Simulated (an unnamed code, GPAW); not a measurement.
# MgO (001), 3 units: converging a work function, part 2 of 3

How do cutoff, mesh, smearing and the dipole layer change the work function of MgO (001), 3 units? Where a layer proves gapped, the work function hangs on where the smearing puts the Fermi level, and the band edges take its place.

GPAW 26.7.0 and the unnamed code; unnamed-code plane waves; layer without images along its normal, relaxation of atoms and in-plane cell (the session's first sound run).

So far. Step 2 (Relaxing the atoms): The relaxation lowered the energy of the cell by 0.0716 eV.

## Step 3: Plane waves, PBE

The work function is the vacuum plateau of the electrostatic potential less the Fermi level; a dipole layer lets the two faces have plateaus of their own.

This step: GPAW, PAW setups; slab in vacuum (GPAW 26.7.0).

The cell differs from the one that the last finished run ended in (c 32.220 → 20.382 Å).

Input file run.py:

```python
import json
import numpy as np
from ase import Atoms
from gpaw import GPAW, PW

slab = Atoms(
    ['Mg', 'O', 'Mg', 'O', 'Mg', 'O'],
    positions=[
        [1.46332, 1.46332, 8.04492],
        [-0.00000, 0.00000, 8.00000],
        [-0.00000, -0.00000, 10.19111],
        [1.46332, 1.46332, 10.19111],
        [1.46332, 1.46332, 12.33730],
        [-0.00000, -0.00000, 12.38222]],
    cell=[[2.92664, -0.0, 0.0], [-0.0, 2.92664, 0.0], [0.0, 0.0, 20.3822]],
    pbc=[True, True, False])

slab.calc = GPAW(mode=PW(500), xc='PBE', kpts={'size': (9, 9, 1), 'gamma': True},
                 occupations={'name': 'fermi-dirac', 'width': 0.05}, nbands='200%',
                 convergence={'density': 1e-05}, maxiter=200,
                 poissonsolver={'dipolelayer': 'xy'},
                 symmetry={'tolerance': 1e-3}, txt='slab.txt')
result = {}
energy = slab.get_potential_energy()
fermi = slab.calc.get_fermi_level()
v = slab.calc.get_electrostatic_potential().mean((0, 1)) - fermi
n = slab.calc.get_pseudo_density().mean((0, 1))
L = slab.cell[2, 2]
z = np.arange(len(v)) * L / len(v)
low, high = slab.positions[:, 2].min(), slab.positions[:, 2].max()
below, above = np.interp([low - 5.8, high + 5.8], z, v)
slopes = [np.interp(x, z, np.gradient(v, z)) for x in (low - 5.8, high + 5.8)]
eps = np.array([[slab.calc.get_eigenvalues(k, s) for k in range(len(slab.calc.get_ibz_k_points()))]
                for s in range(slab.calc.get_number_of_spins())]) - fermi
top, bottom = eps[eps < 0].max(), eps[eps > 0].min()
dipole = slab.get_dipole_moment()[2]
print(f'energy {energy:.4f} eV, Fermi level {fermi:.4f} eV, dipole {dipole:.5f} e A')
print(f'potential 5.8 A off the faces, from the Fermi level: lower {below:.4f} eV, upper {above:.4f} eV')
print(f'slope of the potential there: lower {slopes[0]:.5f}, upper {slopes[1]:.5f} eV/A')
print(f'nearest levels on the mesh: {top:.4f} and {bottom:.4f} eV')
print('magnetic moment', round(slab.get_magnetic_moment(), 3))
result.update(energy=energy, fermi=fermi, dipole=dipole, below=below, above=above, slopes=slopes, edges=[top, bottom],
              z=z.tolist(), v=v.tolist(), n=n.tolist(), positions=slab.positions.tolist(),
              forces=slab.get_forces(apply_constraint=False).tolist(), moments=slab.get_magnetic_moments().tolist())
json.dump(result, open('result.json', 'w'))
```

On the command line:

```sh
> OMP_NUM_THREADS=1 OPENBLAS_NUM_THREADS=1 python run.py
```

Output:

```text
energy -34.4523 eV, Fermi level -0.9079 eV, dipole 0.00026 e A
potential 5.8 A off the faces, from the Fermi level: lower 4.1518 eV, upper 4.1464 eV
slope of the potential there: lower -0.00092, upper 0.00092 eV/A
nearest levels on the mesh: -1.0739 and 2.5055 eV
magnetic moment 0.0
```

Numbers from this step:

```yaml
dipole_along_the_normal: 2.62e-4 e·Å
levels_nearest_the_fermi_level_on_the_mesh: -1.074, 2.506 eV from the Fermi level
upper_work_function: 4.146 eV
lower_work_function: 4.152 eV
upper_ionisation_energy: 5.220 eV
```

Electrostatic potential energy of an electron (without an applied field's), less the Fermi level, planar mean against z:

z (Å), electrostatic potential energy of an electron (without an applied field's), less the Fermi level, planar mean (eV) and a bar from the least value:
```
      0.0        4.1 ##############################
      0.5        4.2 ##############################
      1.0        4.2 ##############################
      1.5        4.2 ##############################
      2.0        4.2 ##############################
      2.5        4.2 ##############################
      3.0        4.2 ##############################
      3.5        4.2 ##############################
      4.0        4.1 ##############################
      4.5        4.1 ##############################
      5.0        4.1 ##############################
      5.5        4.1 ##############################
      6.0        4.0 ##############################
      6.5        3.7 #############################
      7.0        2.3 ############################
      7.5       -3.7 ####################
      8.0      -18.4 
      8.5       -5.0 ##################
      9.0        0.9 ##########################
      9.5       -1.2 #######################
     10.0      -14.8 #####
     10.5      -10.4 ###########
     11.0        0.0 ########################
     11.5        0.4 #########################
     12.0       -8.4 #############
     12.5      -16.4 ###
     13.0       -1.4 #######################
     13.5        2.9 ############################
     14.0        3.8 ##############################
     14.5        4.1 ##############################
     15.0        4.1 ##############################
     15.5        4.1 ##############################
     16.0        4.1 ##############################
     16.5        4.1 ##############################
     17.0        4.1 ##############################
     17.5        4.1 ##############################
     18.0        4.1 ##############################
     18.5        4.1 ##############################
     19.0        4.1 ##############################
     19.5        4.1 ##############################
     20.0        4.1 ##############################
```

Table of pseudo valence density, planar mean by z:

| z (Å) | pseudo valence density, planar mean (e/Å³) |
| --- | --- |
| 0.00 | 0 |
| 0.57 | 0 |
| 1.13 | 0 |
| 1.70 | 0 |
| 2.26 | 0 |
| 2.64 | 0 |
| 3.21 | 3.4e-6 |
| 3.77 | 1.2e-5 |
| 4.34 | 5.2e-5 |
| 4.91 | 2.4e-4 |
| 5.47 | 0.00110 |
| 6.04 | 0.00520 |
| 6.61 | 0.0256 |
| 7.17 | 0.145 |
| 7.55 | 0.633 |
| 8.12 | 2.31 |
| 8.68 | 0.307 |
| 9.25 | 0.156 |
| 9.81 | 0.988 |
| 10.38 | 1.89 |
| 10.95 | 0.229 |
| 11.51 | 0.180 |
| 12.08 | 1.48 |
| 12.64 | 1.36 |
| 13.02 | 0.287 |
| 13.59 | 0.0441 |
| 14.15 | 0.00869 |
| 14.72 | 0.00182 |
| 15.29 | 3.9e-4 |
| 15.85 | 8.6e-5 |
| 16.42 | 2.0e-5 |
| 16.99 | 5.3e-6 |
| 17.55 | 0 |
| 17.93 | 0 |
| 18.50 | 0 |
| 19.06 | 0 |
| 19.63 | 0 |
| 20.19 | 0 |

Force by atom:

| atom | x (eV/Å) | y (eV/Å) | z (eV/Å) | size |
| --- | --- | --- | --- | --- |
| Mg1 | 0.0000 | 0.0000 | -0.0070 | 0.0070 |
| O2 | 0.0000 | 0.0000 | -0.0621 | 0.0621 |
| Mg3 | 0.0000 | 0.0000 | 0.0000 | 0.0000 |
| O4 | 0.0000 | 0.0000 | 0.0000 | 0.0000 |
| Mg5 | 0.0000 | 0.0000 | 0.0070 | 0.0070 |
| O6 | 0.0000 | 0.0000 | 0.0621 | 0.0621 |

The layer is gapped, so the Fermi level lies somewhere inside the gap, set by smearing and numerics, and these work functions are no property of the material; the band edges below the vacuum level are. The potential is flat to 9.2e-4 eV/Å where it is read, so the vacuum is wide enough. The geometry is the other program's minimum; here the largest force on a free atom is 0.062 eV/Å.

## Step 4: Cutoff 200

The cutoff limits how sharply the smooth valence waves can vary, which tells mostly near the atoms.

Changes to run.py since step 3:

```diff
@@ -17,3 +17,3 @@
 
-slab.calc = GPAW(mode=PW(500), xc='PBE', kpts={'size': (9, 9, 1), 'gamma': True},
+slab.calc = GPAW(mode=PW(200), xc='PBE', kpts={'size': (9, 9, 1), 'gamma': True},
                  occupations={'name': 'fermi-dirac', 'width': 0.05}, nbands='200%',
```

Output:

```text
energy 34.7919 eV, Fermi level -0.4156 eV, dipole 0.00027 e A
potential 5.8 A off the faces, from the Fermi level: lower 4.0828 eV, upper 4.0772 eV
slope of the potential there: lower -0.01874, upper 0.01874 eV/A
nearest levels on the mesh: -1.2949 and 0.9563 eV
magnetic moment 0.0
```

The run finished. A setting was moved off its sound value on purpose, so it serves as a test and not as the result.

The fault put into the input: a cutoff under that of the base run: the energy of the cell lies 69 eV from the base value, and the gap on the mesh is 2.25 eV against 3.58 (ecut = 200).

Side by side:

| quantity | this run | sound run | difference |
| --- | --- | --- | --- |
| upper work function (eV) | 4.0772 | 4.1464 | -0.0692 |
| lower work function (eV) | 4.0828 | 4.1518 | -0.0690 |
| upper ionisation energy (eV) | 5.3721 | 5.2203 | 0.152 |

The two runs differ clearly in the upper ionisation energy: 5.37 eV against 5.22 eV.

## Step 5: Cutoff 300

The cutoff limits how sharply the smooth valence waves can vary, which tells mostly near the atoms.

Changes to run.py since step 4:

```diff
@@ -17,3 +17,3 @@
 
-slab.calc = GPAW(mode=PW(200), xc='PBE', kpts={'size': (9, 9, 1), 'gamma': True},
+slab.calc = GPAW(mode=PW(300), xc='PBE', kpts={'size': (9, 9, 1), 'gamma': True},
                  occupations={'name': 'fermi-dirac', 'width': 0.05}, nbands='200%',
```

Output:

```text
energy -13.7307 eV, Fermi level 0.0588 eV, dipole 0.00027 e A
potential 5.8 A off the faces, from the Fermi level: lower 3.3091 eV, upper 3.3036 eV
slope of the potential there: lower -0.00731, upper 0.00731 eV/A
nearest levels on the mesh: -1.7728 and 1.2135 eV
magnetic moment 0.0
```

The run finished. A setting was moved off its sound value on purpose, so it serves as a test and not as the result.

The fault put into the input: a cutoff under that of the base run: the energy of the cell lies 21 eV from the base value, and the gap on the mesh is 2.99 eV against 3.58 (ecut = 300).

The two runs compared:

| quantity | this run | sound run | difference |
| --- | --- | --- | --- |
| upper work function (eV) | 3.3036 | 4.1464 | -0.843 |
| lower work function (eV) | 3.3091 | 4.1518 | -0.843 |
| upper ionisation energy (eV) | 5.0765 | 5.2203 | -0.144 |

The two runs differ clearly in the upper work function: 3.30 eV against 4.15 eV.

## Step 6: Cutoff 700: ecut = 700

The cutoff limits how sharply the smooth valence waves can vary, which tells mostly near the atoms.

Changes to run.py since step 5:

```diff
@@ -17,3 +17,3 @@
 
-slab.calc = GPAW(mode=PW(300), xc='PBE', kpts={'size': (9, 9, 1), 'gamma': True},
+slab.calc = GPAW(mode=PW(700), xc='PBE', kpts={'size': (9, 9, 1), 'gamma': True},
                  occupations={'name': 'fermi-dirac', 'width': 0.05}, nbands='200%',
```

Output:

```text
energy -35.7063 eV, Fermi level -0.9066 eV, dipole 0.00026 e A
potential 5.8 A off the faces, from the Fermi level: lower 4.1435 eV, upper 4.1381 eV
slope of the potential there: lower -0.00030, upper 0.00030 eV/A
nearest levels on the mesh: -1.0781 and 2.5310 eV
magnetic moment 0.0
```

This step gave:

```yaml
dipole_along_the_normal: 2.61e-4 e·Å
levels_nearest_the_fermi_level_on_the_mesh: -1.078, 2.531 eV from the Fermi level
upper_work_function: 4.138 eV
lower_work_function: 4.143 eV
upper_ionisation_energy: 5.216 eV
```

The electrostatic potential energy of an electron (without an applied field's), less the Fermi level, planar mean by z:

| z (Å) | electrostatic potential energy of an electron (without an applied field's), less the Fermi level, planar mean (eV) |
| --- | --- |
| 0.0 | 4.14 |
| 0.5 | 4.14 |
| 1.0 | 4.14 |
| 1.5 | 4.14 |
| 2.0 | 4.14 |
| 2.5 | 4.14 |
| 3.0 | 4.14 |
| 3.5 | 4.14 |
| 4.0 | 4.14 |
| 4.5 | 4.14 |
| 5.0 | 4.13 |
| 5.5 | 4.11 |
| 6.0 | 4.03 |
| 6.5 | 3.70 |
| 7.0 | 2.36 |
| 7.5 | -3.62 |
| 8.0 | -18.5 |
| 8.5 | -5.05 |
| 9.0 | 0.882 |
| 9.5 | -1.18 |
| 10.0 | -14.7 |
| 10.5 | -10.4 |
| 11.0 | 0.0392 |
| 11.5 | 0.367 |
| 12.0 | -8.37 |
| 12.5 | -16.4 |
| 13.0 | -1.35 |
| 13.5 | 2.85 |
| 14.0 | 3.82 |
| 14.5 | 4.06 |
| 15.0 | 4.12 |
| 15.5 | 4.13 |
| 16.0 | 4.14 |
| 16.5 | 4.14 |
| 17.0 | 4.14 |
| 17.5 | 4.14 |
| 18.0 | 4.14 |
| 18.5 | 4.14 |
| 19.0 | 4.14 |
| 19.5 | 4.14 |
| 20.0 | 4.14 |

Pseudo valence density, planar mean against z:

| z (Å) | pseudo valence density, planar mean (e/Å³) |
| --- | --- |
| 4.5 | 7.8e-5 |
| 5.0 | 3.0e-4 |
| 5.5 | 0.00119 |
| 6.0 | 0.00467 |
| 6.5 | 0.0190 |
| 7.0 | 0.0836 |
| 7.5 | 0.512 |
| 8.0 | 2.37 |
| 8.5 | 0.676 |
| 9.0 | 0.151 |
| 9.5 | 0.293 |
| 10.0 | 1.84 |
| 10.5 | 1.32 |
| 11.0 | 0.208 |
| 11.5 | 0.182 |
| 12.0 | 1.14 |
| 12.5 | 2.00 |
| 13.0 | 0.332 |
| 13.5 | 0.0591 |
| 14.0 | 0.0136 |
| 14.5 | 0.00335 |
| 15.0 | 8.5e-4 |
| 15.5 | 2.2e-4 |

The highest filled level lies 1.08 eV under the Fermi level, so the ionisation energy from the upper face is 4.138 + 1.08 = 5.216 eV, against 5.220 eV in the base run.

## Step 7: K mesh 3×3

The mesh in the plane samples the bands: a metal's Fermi level needs it dense, and band edges must lie on it.

Changes to run.py since step 6:

```diff
@@ -17,3 +17,3 @@
 
-slab.calc = GPAW(mode=PW(700), xc='PBE', kpts={'size': (9, 9, 1), 'gamma': True},
+slab.calc = GPAW(mode=PW(500), xc='PBE', kpts={'size': (3, 3, 1), 'gamma': True},
                  occupations={'name': 'fermi-dirac', 'width': 0.05}, nbands='200%',
```

Output:

```text
energy -34.3351 eV, Fermi level -0.8351 eV, dipole 0.00026 e A
potential 5.8 A off the faces, from the Fermi level: lower 4.0744 eV, upper 4.0691 eV
slope of the potential there: lower -0.00091, upper 0.00091 eV/A
nearest levels on the mesh: -1.1010 and 2.4421 eV
magnetic moment 0.0
```

The run finished with changed settings (kpts = [3, 3]); it serves as a test.

Side by side:

| quantity | this run | sound run | difference |
| --- | --- | --- | --- |
| upper work function (eV) | 4.0691 | 4.1464 | -0.0774 |
| lower work function (eV) | 4.0744 | 4.1518 | -0.0774 |
| upper ionisation energy (eV) | 5.1701 | 5.2203 | -0.0502 |

One result that differs is the upper work function, 4.07 eV against 4.15 eV.

## Step 8: K mesh 5×5

The mesh in the plane samples the bands: a metal's Fermi level needs it dense, and band edges must lie on it.

Changes to run.py since step 7:

```diff
@@ -17,3 +17,3 @@
 
-slab.calc = GPAW(mode=PW(500), xc='PBE', kpts={'size': (3, 3, 1), 'gamma': True},
+slab.calc = GPAW(mode=PW(500), xc='PBE', kpts={'size': (5, 5, 1), 'gamma': True},
                  occupations={'name': 'fermi-dirac', 'width': 0.05}, nbands='200%',
```

Output:

```text
energy -34.4451 eV, Fermi level -0.8846 eV, dipole 0.00026 e A
potential 5.8 A off the faces, from the Fermi level: lower 4.1277 eV, upper 4.1224 eV
slope of the potential there: lower -0.00092, upper 0.00092 eV/A
nearest levels on the mesh: -1.0938 and 2.4833 eV
magnetic moment 0.0
```

The run finished with changed settings (kpts = [5, 5]); it serves as a test.

Side by side:

| quantity | this run | sound run | difference |
| --- | --- | --- | --- |
| upper work function (eV) | 4.1224 | 4.1464 | -0.0241 |
| lower work function (eV) | 4.1277 | 4.1518 | -0.0241 |
| upper ionisation energy (eV) | 5.2162 | 5.2203 | -0.00410 |

## Step 9: K mesh 14×14: kpts = [14, 14]

The mesh in the plane samples the bands: a metal's Fermi level needs it dense, and band edges must lie on it.

Changes to run.py since step 8:

```diff
@@ -17,3 +17,3 @@
 
-slab.calc = GPAW(mode=PW(500), xc='PBE', kpts={'size': (5, 5, 1), 'gamma': True},
+slab.calc = GPAW(mode=PW(500), xc='PBE', kpts={'size': (14, 14, 1), 'gamma': True},
                  occupations={'name': 'fermi-dirac', 'width': 0.05}, nbands='200%',
```

Output:

```text
energy -34.4522 eV, Fermi level -0.9613 eV, dipole 0.00026 e A
potential 5.8 A off the faces, from the Fermi level: lower 4.2052 eV, upper 4.1998 eV
slope of the potential there: lower -0.00092, upper 0.00092 eV/A
nearest levels on the mesh: -1.0205 and 2.5589 eV
magnetic moment 0.0
```

This step gave:

- dipole along the normal: 2.62e-4 e·Å
- levels nearest the Fermi level on the mesh: -1.021, 2.559 eV from the Fermi level
- upper work function: 4.200 eV
- lower work function: 4.205 eV
- upper ionisation energy: 5.220 eV

The highest filled level lies 1.02 eV under the Fermi level, so the ionisation energy from the upper face is 4.200 + 1.02 = 5.220 eV, against 5.220 eV in the base run.

## Step 10: Scheme Fermi-Dirac, smearing 0.3

Smearing changes the occupations near the Fermi level, and with them the level itself. Smearing helps the SCF of a metal converge, but it blurs occupations at band edges near the Fermi level.

Changes to run.py since step 9:

```diff
@@ -17,4 +17,4 @@
 
-slab.calc = GPAW(mode=PW(500), xc='PBE', kpts={'size': (14, 14, 1), 'gamma': True},
-                 occupations={'name': 'fermi-dirac', 'width': 0.05}, nbands='200%',
+slab.calc = GPAW(mode=PW(500), xc='PBE', kpts={'size': (9, 9, 1), 'gamma': True},
+                 occupations={'name': 'fermi-dirac', 'width': 0.3}, nbands='200%',
                  convergence={'density': 1e-05}, maxiter=200,
```

Output:

```text
energy -34.4503 eV, Fermi level 0.2329 eV, dipole 0.00026 e A
potential 5.8 A off the faces, from the Fermi level: lower 3.0158 eV, upper 3.0104 eV
slope of the potential there: lower -0.00105, upper 0.00105 eV/A
nearest levels on the mesh: -2.2218 and 1.3581 eV
magnetic moment 0.0
```

This step gave:

| Property | Result |
| --- | --- |
| levels nearest the Fermi level on the mesh | -2.222, 1.358 eV from the Fermi level |
| upper work function | 3.010 eV |
| lower work function | 3.016 eV |
| upper ionisation energy | 5.232 eV |

(Continued in part 3 of 3.)

[Logs are printed without paths, hosts, clocks, repeated set-up lines and the standing remarks that a program may print on its own settings, such as how far it seeks lower states.]

[Hosts, paths, dates, database ids (printed as entryN), source tags and the programs' standing remarks are cut or masked in the printed files.]
